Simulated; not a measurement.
# Simulated STM of Zr2NO2 MXene, 2 layers, AB, part 2 of 3

Aim: Tersoff-Hamann images and vacuum spectra of Zr2NO2 MXene, 2 layers, AB.

Plane-wave DFT, r2SCAN-D4, built-in PAW (the session's first sound run).

So far. Step 2 (Relaxing the slab): The lattice constant a goes from 3.217 to 3.247 Å.

**3. Images and spectra**

This step: plane-wave DFT, r2SCAN-D4, built-in PAW; Tersoff-Hamann images.

In the Tersoff-Hamann model the current follows the density of the states between the Fermi level and the bias, at the tip's place. That density is a faint tail, so the mesh is dense, empty bands are added and converged tightly, and narrow windows give the spectrum.

The cell differs from the one that the last finished run ended in (c 56.849 → 29.422 Å).

The input, input.yaml:

```yaml
crystal:
  lattice:
    - [3.2474651087, 0.0, 0.0]
    - [-1.6237325543, 2.812387282, 0.0]
    - [0.0, 0.0, 29.4217773691]
  atoms:
    - { symbol: O, position: [0.3333333333, 0.6666666667, 0.2889016491] }
    - { symbol: Zr, position: [0.6666666667, 0.3333333333, 0.3215956953] }
    - { symbol: "N", position: [0.0, 0.0, 0.3675315048] }
    - { symbol: Zr, position: [0.3333333333, 0.6666666667, 0.4134710656] }
    - { symbol: O, position: [0.6666666667, 0.3333333333, 0.4461251338] }
    - { symbol: O, position: [0.6666666667, 0.3333333333, 0.5538748662] }
    - { symbol: Zr, position: [0.0, 0.0, 0.5865289344] }
    - { symbol: "N", position: [0.3333333333, 0.6666666667, 0.6324684952] }
    - { symbol: Zr, position: [0.6666666667, 0.3333333333, 0.6784043047] }
    - { symbol: O, position: [0.0, 0.0, 0.7110983509] }
kpoints:
  mp_grid: { grid: [24, 24, 1] }
hamiltonian:
  xc: r2scan
  dispersion: d4
scf:
  occupations: { method: fermi_dirac, width: 0.05 }
  convergence: { dr2_threshold: 1.0e-09 }
  n_extra_bands: 18
efield:
  axis: 3
  dipole_correction: true
  ramp_position: 0.97
  ramp_width: 0.06
output:
  band_densities:
    - { e_range: [-1.2, 0] }
    - { e_range: [-2.0, 0] }
    - { e_range: [-2.8, 0] }
    - { e_range: [0, 1.2] }
    - { e_range: [0, 2.0] }
    - { e_range: [0, 2.8] }
    - { e_range: [-3.0, -2.8] }
    - { e_range: [-2.8, -2.6] }
    - { e_range: [-2.6, -2.4] }
    - { e_range: [-2.4, -2.2] }
    - { e_range: [-2.2, -2.0] }
    - { e_range: [-2.0, -1.8] }
    - { e_range: [-1.8, -1.6] }
    - { e_range: [-1.6, -1.4] }
    - { e_range: [-1.4, -1.2] }
    - { e_range: [-1.2, -1.0] }
    - { e_range: [-1.0, -0.8] }
    - { e_range: [-0.8, -0.6] }
    - { e_range: [-0.6, -0.4] }
    - { e_range: [-0.4, -0.2] }
    - { e_range: [-0.2, 0.0] }
    - { e_range: [0.0, 0.2] }
    - { e_range: [0.2, 0.4] }
    - { e_range: [0.4, 0.6] }
    - { e_range: [0.6, 0.8] }
    - { e_range: [0.8, 1.0] }
    - { e_range: [1.0, 1.2] }
    - { e_range: [1.2, 1.4] }
    - { e_range: [1.4, 1.6] }
    - { e_range: [1.6, 1.8] }
    - { e_range: [1.8, 2.0] }
    - { e_range: [2.0, 2.2] }
    - { e_range: [2.2, 2.4] }
    - { e_range: [2.4, 2.6] }
    - { e_range: [2.6, 2.8] }
    - { e_range: [2.8, 3.0] }
  band_residual_tolerance: 0.0001
  dos: { projected: true, e_range: [-5, 4] }
  write_potential: true
  write_density: true
  volumetric_format: npy
```

Command:

```console
dft run input.yaml --threads 4 --pin off --max-ram 12288MiB --backend cpu --events-out ev --progress --plain --runs-dir out
```

Numbers of over 12 decimals in the logs are rounded to 6 here.

The log of the run:

```text
[...]
Crystal: 10 atoms, lattice volume = 268.713 Å³
Basis set: ecut = 500 eV, 6761 PW (Γ), exchange–correlation on 96×96×864 points (64 copies of the dense FFT grid, shifted against one another)
Bands: 59, of which v1, the nominal top of the filled ones, is band 41 counted from 1 (40 counted from 0)
Symmetry: 6 space group operations
k-points: 61 of 576 (time reversal used)
[...]
SCF iter   1: F=—  HF=-19841.642706 eV  |F-HF|=—  |Δ(HF+E_count)|=         —  Δρ=1.01e-2  dr2=3.65e-1  dr2_τ=5.80e-1  ethr=1.77e-3  p=0.000 e·Å  D=4.03e-14 V/Å  ΔV_dip=-0.00 eV  dr2_dipole=1.80e-7  V_vac-E_F(+/−)=4.66/4.66 eV  ⟨swp⟩=8.0  Hψ=15647  notcnv=0  defer=397
efield: sawtooth ramp at fractional position 0.9700 (set: `efield.ramp_position`, or a place that a band, a saddle search or an elastic batch's reference lends), width 0.0600; the density the first Hamiltonian is built on has a dipole p = 0.000 e·Å; the dipole correction subtracts the counter field D = 4.03e-14 V/Å, which shifts the + side's vacuum level by -0.00 eV against the − side's; the planar-averaged density in the ramp window peaks in size at 1.0e-5 e/Å³
[...]
SCF iter   2: F=—  HF=-19841.851116 eV  |F-HF|=—  |Δ(HF+E_count)|=   2.08e-1  Δρ=4.35e-3  dr2=3.18e-2  dr2_τ=1.74e-2  ethr=4.45e-4  p=-0.000 e·Å  D=-1.16e-5 V/Å  ΔV_dip=0.00 eV  dr2_dipole=7.47e-8  V_vac-E_F(+/−)=4.46/4.46 eV  ⟨swp⟩=3.0  Hψ=6573  notcnv=0  defer=587
[...]
SCF iter  12: F=-19841.849816 eV  HF=-19841.849816 eV  |F-HF|=4.47e-10  |Δ(HF+E_count)|=  8.77e-10  Δρ=2.38e-7  dr2=3.82e-10  dr2_τ=1.39e-11  ethr=1.00e-12  p=0.000 e·Å  D=7.09e-8 V/Å  ΔV_dip=-0.00 eV  dr2_dipole=7.68e-11  V_vac-E_F(+/−)=4.59/4.59 eV  ⟨swp⟩=5.8  Hψ=9714  notcnv=0
SCF 1 converged in 12 iterations: F = -19841.849816 eV  dr2 = 3.82e-10
[...]
SCF converged after 12 iterations
an eigenvalue changed by more than its tolerance at an iteration that met the thresholds in force, so the SCF went on 2 times, its first undamped step at iteration 11: the last check found none over its tolerance
Free energy (F): -19841.849816 eV
[...]
Internal energy: -19841.817030 eV  (E = F + TS)
E sigma→0 (E₀):  -19841.833423 eV
Entropy (-TS):   -0.032785 eV (-3.279 meV/atom)
Fermi energy:    4.194273 eV
Dipole field:    D = -0.000010 V/Å  (p = -0.000015 e·Å, saw-weighted, corrected)
Work function:   Φ+ = 4.5937 eV   Φ− = 4.5934 eV
Levels:          The Fermi level and band energies are counted from a zero that moves with the ramp; work functions are not
[...]
--- Band table (eV; the first three rows and the last of 61) ---
  k-point 0: bands = [... 37 lower, 0.7020, 0.7112, 0.7112, 4.6806, 4.6806, 4.6817, 4.6817, 5.0013, ... 14 higher]
  k-point 1: bands = [... 37 lower, 0.6122, 0.6620, 0.6712, 4.6864, 4.6883, 4.7399, 4.7408, 4.9767, ... 14 higher]
  k-point 2: bands = [... 37 lower, 0.4937, 0.5533, 0.5625, 4.6063, 4.6154, 4.9042, 4.9045, 5.0121, ... 14 higher]
  k-point 60: bands = [... 37 lower, -0.4054, -0.4054, -0.2608, 5.0949, 5.0949, 5.7170, 5.7170, 5.7182, ... 14 higher]
--- Band densities, each state counted as filled ---
  window                                       electrons  max residual (eV)  cut levels
  e_range: [-1.2, 0]                            1.937500             2.7e-6           0
  e_range: [-2, 0]                              1.937500             2.7e-6           0
  e_range: [-2.8, 0]                            1.937500             2.7e-6           0
  e_range: [0, 1.2]                             3.409722             1.7e-5           0
  e_range: [0, 2]                               7.291667             3.4e-5           0
  e_range: [0, 2.8]                            14.756944             3.7e-5           0
  e_range: [-3, -2.8]                           0.000000                  -           0
  e_range: [-2.8, -2.6]                         0.000000                  -           0
  e_range: [-2.6, -2.4]                         0.000000                  -           0
  e_range: [-2.4, -2.2]                         0.000000                  -           0
  e_range: [-2.2, -2]                           0.000000                  -           0
  e_range: [-2, -1.8]                           0.000000                  -           0
  e_range: [-1.8, -1.6]                         0.000000                  -           0
  e_range: [-1.6, -1.4]                         0.000000                  -           0
  e_range: [-1.4, -1.2]                         0.000000                  -           0
  e_range: [-1.2, -1]                           0.000000                  -           0
  e_range: [-1, -0.8]                           0.000000                  -           0
  e_range: [-0.8, -0.6]                         0.031250             1.5e-6           0
  e_range: [-0.6, -0.4]                         0.552083             1.6e-6           0
  e_range: [-0.4, -0.2]                         0.604167             1.8e-6           0
  e_range: [-0.2, 0]                            0.750000             2.7e-6           0
  e_range: [0, 0.2]                             1.000000             2.7e-6           0
  e_range: [0.2, 0.4]                           0.541667             3.2e-6           0
  e_range: [0.4, 0.6]                           0.472222             1.3e-5           0
  e_range: [0.6, 0.8]                           0.354167             1.2e-5           0
  e_range: [0.8, 1]                             0.562500             1.4e-5           0
  e_range: [1, 1.2]                             0.479167             1.7e-5           0
  e_range: [1.2, 1.4]                           0.791667             1.5e-5           0
  e_range: [1.4, 1.6]                           0.777778             2.0e-5           0
  e_range: [1.6, 1.8]                           0.729167             2.6e-5           0
  e_range: [1.8, 2]                             1.583333             3.4e-5           0
  e_range: [2, 2.2]                             2.097222             3.5e-5           0
  e_range: [2.2, 2.4]                           1.208333             3.2e-5           0
  e_range: [2.4, 2.6]                           2.263889             3.4e-5           0
  e_range: [2.6, 2.8]                           1.895833             3.7e-5           0
  e_range: [2.8, 3]                             1.416667             4.9e-5           0
```

It took 1.8 min on 4 threads of Arm Neoverse V1, shared host; peak memory 2 GiB.

The column dr2 measures how far the density is from self-consistency, as an energy; F and HF (Harris–Foulkes) agree once it is small.

Numbers from this step:

| Property | Result |
| --- | --- |
| energy at zero smearing | -19841.8334 eV |
| work function, upper face | 4.594 eV |
| dipole along the normal | -1.50e-5 e·Å |
| decay constant at -1.2 V | 1.360 Å⁻¹ |
| decay constant at -2 V | 1.360 Å⁻¹ |
| decay constant at -2.8 V | 1.360 Å⁻¹ |
| decay constant at +1.2 V | 1.127 Å⁻¹ |
| decay constant at +2 V | 1.177 Å⁻¹ |
| decay constant at +2.8 V | 1.097 Å⁻¹ |

Tip height over the top atom over a1 and a2. Constant current at the density 4.839e-05 e/Å^3, sample bias +2.8 V.

Values in Å, 12 rows by 16 columns, each cell a mean:
```
2.86 2.87 2.89 2.91 2.94 2.96 2.98 2.99 2.99 2.98 2.95 2.93 2.90 2.88 2.87 2.86
2.89 2.89 2.89 2.90 2.92 2.93 2.94 2.94 2.93 2.92 2.91 2.90 2.89 2.89 2.89 2.89
2.93 2.92 2.91 2.90 2.90 2.90 2.90 2.90 2.90 2.90 2.91 2.92 2.93 2.94 2.94 2.94
2.98 2.96 2.93 2.91 2.89 2.88 2.89 2.90 2.92 2.94 2.97 2.99 3.00 3.01 3.01 3.00
3.01 2.98 2.94 2.91 2.89 2.89 2.90 2.93 2.97 3.00 3.04 3.06 3.07 3.08 3.06 3.05
3.03 2.99 2.94 2.91 2.90 2.91 2.94 2.98 3.04 3.07 3.10 3.12 3.13 3.12 3.10 3.07
3.02 2.98 2.93 2.91 2.91 2.94 2.99 3.04 3.09 3.12 3.15 3.16 3.16 3.15 3.11 3.08
2.99 2.95 2.91 2.90 2.93 2.97 3.04 3.08 3.13 3.16 3.18 3.18 3.16 3.14 3.10 3.05
2.95 2.91 2.89 2.91 2.95 3.00 3.06 3.10 3.14 3.16 3.17 3.17 3.14 3.11 3.06 3.01
2.90 2.88 2.89 2.91 2.97 3.02 3.07 3.11 3.14 3.15 3.15 3.13 3.09 3.06 3.00 2.95
2.87 2.87 2.89 2.92 2.97 3.01 3.06 3.09 3.11 3.11 3.09 3.07 3.03 2.99 2.93 2.90
2.86 2.86 2.89 2.91 2.96 2.99 3.03 3.05 3.06 3.05 3.03 3.00 2.95 2.92 2.88 2.87
```
Columns: a1 from 0 to 0.958; rows upwards: a2 from 0 to 0.958.

Tip height over the top atom over a1 and a2. Constant current at the density 2.210e-05 e/Å^3, sample bias +2 V.

Values in Å, 12 rows by 16 columns, each cell a mean:
```
3.00 3.00 2.98 2.97 2.96 2.96 2.95 2.95 2.95 2.95 2.96 2.97 2.98 2.99 3.00 3.00
3.00 2.98 2.96 2.94 2.91 2.90 2.88 2.88 2.89 2.91 2.93 2.95 2.98 2.99 3.00 3.00
2.99 2.97 2.93 2.89 2.86 2.83 2.82 2.83 2.86 2.89 2.93 2.96 2.99 3.01 3.01 3.01
2.99 2.95 2.90 2.86 2.82 2.80 2.80 2.83 2.88 2.92 2.97 3.00 3.02 3.03 3.03 3.02
2.99 2.95 2.89 2.85 2.81 2.80 2.83 2.87 2.93 2.97 3.02 3.04 3.06 3.06 3.05 3.03
2.99 2.95 2.89 2.86 2.84 2.85 2.90 2.94 2.99 3.03 3.07 3.08 3.09 3.09 3.06 3.04
2.99 2.95 2.91 2.89 2.89 2.92 2.96 3.00 3.05 3.08 3.10 3.11 3.11 3.10 3.07 3.04
2.99 2.96 2.93 2.93 2.95 2.98 3.02 3.05 3.09 3.11 3.12 3.13 3.11 3.10 3.06 3.03
2.99 2.97 2.96 2.97 2.99 3.02 3.05 3.08 3.10 3.12 3.12 3.12 3.10 3.08 3.05 3.02
2.99 2.99 2.99 3.00 3.02 3.04 3.06 3.08 3.09 3.10 3.10 3.09 3.07 3.05 3.03 3.01
3.00 3.00 3.00 3.01 3.02 3.03 3.05 3.06 3.06 3.07 3.06 3.05 3.04 3.03 3.01 3.01
3.00 3.00 3.00 3.00 3.00 3.00 3.01 3.01 3.01 3.01 3.01 3.01 3.00 3.00 3.00 3.00
```
Columns: a1 from 0 to 0.958; rows upwards: a2 from 0 to 0.958.

Tip height over the top atom over a1 and a2. Constant current at the density 5.545e-06 e/Å^3, sample bias -1.2 V.

Ten even steps from '_' (2.90 Å) to '@' (3.11 Å):
```
@@@@@@%%##**++==----::::::::----==++**##%%@@@@@@
@@@@%%%%##**++==----::::::----==++**##%%%%@@@@@@
%%%%%%##**++====--::::::::--====++**##%%%%%%@@@@
%%####**++++==----::::::----==++++**####%%%%%%%%
##****++++==----::::::::----==++++****##########
**++++====------::::::------====++++******##****
++======------::::::::------======++++++****++++
==--------::::::::::::::--------========++======
------::::::::::::::::::::----------------------
::::::::::::::::::::::::::::::::::::::::::::::::
::::::::::::----::::::::::::::::::::::::::::::::
..::::::----------::::::........................
::::----------------::::......____________......
::----==========----::::....______________....::
----====++++====----::::..________________..::::
====++++++++++====--::::..______________..::::--
++++********++++==--::::..____________..::::--==
****######****++==--::::..__________..::::--==++
####%%%%####**++==--::::..________..::::--==++**
%%%%%%%%%%##****++--::::..______..::::--++****##
%%@@@@%%%%####**==--::::........::::--==**####%%
@@@@@@@@%%##**++==--::::......::::--==++**##%%@@
@@@@@@@@%%##**++==--::::....::::--==++**##%%@@@@
@@@@@@%%%%##**++==--::::..::::--==++**##%%%%@@@@
```
Columns: a1 from 0 to 0.958; rows upwards: a2 from 0 to 0.958.

Tip height over the top atom over a1 and a2. Constant current at the density 5.545e-06 e/Å^3, sample bias -2 V.

Values in Å, 12 rows by 16 columns, each cell a mean:
```
3.10 3.10 3.07 3.05 3.02 2.99 2.97 2.96 2.96 2.97 3.00 3.03 3.06 3.08 3.10 3.11
3.08 3.07 3.04 3.02 2.99 2.98 2.96 2.96 2.97 2.99 3.01 3.04 3.06 3.08 3.09 3.09
3.04 3.03 3.01 2.99 2.98 2.97 2.96 2.97 2.98 2.99 3.01 3.03 3.05 3.06 3.06 3.06
3.00 2.99 2.98 2.97 2.97 2.96 2.96 2.97 2.97 2.98 3.00 3.01 3.01 3.02 3.02 3.01
2.97 2.96 2.96 2.96 2.96 2.96 2.96 2.96 2.96 2.96 2.97 2.97 2.98 2.98 2.97 2.97
2.95 2.96 2.96 2.97 2.97 2.97 2.96 2.96 2.95 2.94 2.94 2.94 2.94 2.94 2.94 2.94
2.96 2.97 2.98 2.99 2.99 2.98 2.97 2.95 2.94 2.93 2.92 2.92 2.92 2.92 2.93 2.94
2.99 3.00 3.02 3.02 3.01 2.99 2.97 2.95 2.93 2.92 2.91 2.91 2.91 2.92 2.95 2.97
3.03 3.04 3.05 3.04 3.03 3.01 2.98 2.95 2.93 2.91 2.91 2.91 2.93 2.95 2.98 3.01
3.07 3.08 3.08 3.07 3.04 3.02 2.98 2.95 2.93 2.92 2.92 2.94 2.96 2.99 3.03 3.05
3.10 3.10 3.09 3.07 3.04 3.01 2.98 2.95 2.93 2.93 2.95 2.97 3.00 3.03 3.06 3.08
3.11 3.11 3.09 3.07 3.03 3.00 2.97 2.95 2.94 2.95 2.97 3.00 3.04 3.06 3.09 3.11
```
Columns: a1 from 0 to 0.958; rows upwards: a2 from 0 to 0.958.

Density over a1 and a2. Constant height 5 Å over the top atom, sample bias +2 V.

Ten even steps from '_' (1.91 × 1e-7 e/Å³) to '@' (2.17 × 1e-7 e/Å³):
```
________......::::------------::::......________
________......::::::::::::::::::......__________
________............................____________
................................................
............________________....................
::........__________________........::::::::::::
::::::....________________....::::::------------
--::::....______________....::::----==========--
----::....____________....::----====++++++++====
==--::....__________....::--====++**********++==
==--::....________....::--==++****########****++
==--::....______....::--==++**####%%%%%%####**++
==--::....____....::--==++**##%%%%%%%%%%%%##**++
==--::..........::--==++**##%%%%@@@@@@%%%%##**++
--::::........::::--==**##%%%%@@@@@@@@%%%%##**==
--::..........::--==++**##%%@@@@@@@@@@%%##**++==
::............::--==**##%%%%@@@@@@@@%%%%##**==--
::....__....::--==++**##%%%%@@@@@@%%%%##**++==--
....____....::--==++**##%%%%%%%%%%%%##**++==--::
..______....::--==++**####%%%%%%####**++==--::..
________....::--==++****########****++==--::....
________....::--====++**********++====--::....__
________....::----====++++++++====----::....____
________....::::----==========----::::....______
```
Columns: a1 from 0 to 0.958; rows upwards: a2 from 0 to 0.958.

Local density of states 4 A over the top atom against energy, zero at the Fermi level; values in e/(Å³ eV):

```tsv
energy (eV)	mean over the cell	over O (atom 10)	over Zr (atom 9)
-2.90	0	0	0
-2.70	0	0	0
-2.30	0	0	0
-2.10	0	0	0
-1.70	0	0	0
-1.50	0	0	0
-1.30	0	0	0
-0.90	0	0	0
-0.70	1.5e-8	2.2e-8	3.6e-9
-0.50	3.8e-7	4.8e-7	2.2e-7
-0.10	7.5e-7	8.1e-7	6.9e-7
0.10	6.3e-7	6.3e-7	6.6e-7
0.50	2.0e-7	1.8e-7	2.7e-7
0.70	7.8e-7	8.1e-7	7.9e-7
0.90	1.9e-6	2.0e-6	1.8e-6
1.30	1.1e-6	1.4e-6	1.1e-6
1.50	8.6e-7	9.4e-7	1.0e-6
1.70	7.9e-7	7.4e-7	1.1e-6
2.10	2.6e-6	1.6e-6	4.3e-6
2.30	1.6e-6	1.3e-6	2.0e-6
2.70	6.5e-6	3.9e-6	8.8e-6
2.90	2.3e-5	2.0e-5	2.6e-5
```

States from 0 to 2 eV. Table of planar mean of the window's density by height over the top atom:

```tsv
height over the top atom (Å)	planar mean of the window's density (e/Å³)
1.50	0.00110
1.75	5.5e-4
2.00	2.8e-4
2.25	1.5e-4
2.50	7.7e-5
2.75	4.1e-5
3.00	2.2e-5
3.25	1.2e-5
3.50	6.5e-6
3.75	3.6e-6
4.00	2.0e-6
4.25	1.1e-6
4.50	6.2e-7
4.75	3.5e-7
5.00	2.0e-7
5.25	1.1e-7
5.50	6.5e-8
5.75	3.7e-8
6.00	2.1e-8
6.25	1.2e-8
6.50	7.1e-9
6.75	4.1e-9
7.00	2.4e-9
```

Projected DOS per atom over height of the atomic layer and energy from the Fermi level. Layers: O Zr N Zr O O Zr N Zr O from below.

Values in states/eV, 22 rows by 10 columns, each cell a mean:
```
0.06 0.53 0.05 0.51 0.06 0.06 0.51 0.05 0.53 0.06
0.11 2.21 0.25 2.24 0.12 0.12 2.24 0.25 2.21 0.11
0.13 1.73 0.29 1.68 0.13 0.13 1.68 0.29 1.73 0.13
0.19 2.14 0.37 2.20 0.20 0.20 2.20 0.37 2.14 0.19
0.15 1.95 0.30 1.96 0.15 0.15 1.96 0.30 1.95 0.15
0.07 0.87 0.20 0.87 0.07 0.07 0.87 0.20 0.87 0.07
0.10 0.70 0.19 0.71 0.10 0.10 0.71 0.19 0.70 0.10
0.07 0.48 0.08 0.49 0.07 0.07 0.49 0.08 0.48 0.07
0.06 0.47 0.05 0.47 0.06 0.06 0.47 0.05 0.47 0.06
0.14 0.78 0.11 0.79 0.14 0.14 0.79 0.11 0.78 0.14
0.18 0.58 0.06 0.58 0.18 0.18 0.58 0.06 0.58 0.18
0.04 0.08 0.00 0.08 0.04 0.04 0.08 0.00 0.08 0.04
0.00 0.00 0.00 0.00 0.00 0.00 0.00 0.00 0.00 0.00
0.00 0.00 0.00 0.00 0.00 0.00 0.00 0.00 0.00 0.00
0.00 0.00 0.00 0.00 0.00 0.00 0.00 0.00 0.00 0.00
0.00 0.00 0.00 0.00 0.00 0.00 0.00 0.00 0.00 0.00
0.00 0.00 0.00 0.00 0.00 0.00 0.00 0.00 0.00 0.00
0.00 0.00 0.00 0.00 0.00 0.00 0.00 0.00 0.00 0.00
0.28 0.03 0.56 0.03 0.29 0.29 0.03 0.56 0.03 0.28
0.86 0.17 1.58 0.17 0.91 0.91 0.17 1.58 0.17 0.86
1.04 0.27 1.65 0.28 1.09 1.09 0.28 1.65 0.27 1.04
1.39 0.35 1.04 0.37 1.34 1.34 0.37 1.04 0.35 1.39
```
Columns: height of the atomic layer (Å) from 8.5 to 20.9 (not evenly spaced); rows upwards: energy from the Fermi level (eV) from -4.97 to 3.92.

(Continued in part 3 of 3.)

[Logs are printed without paths, hosts, clocks, repeated set-up lines and the standing remarks that a program may print on its own settings, such as how far it seeks lower states.]

[Hosts, paths, dates, database ids (printed as entryN), source tags and the programs' standing remarks are cut or masked in the printed files.]
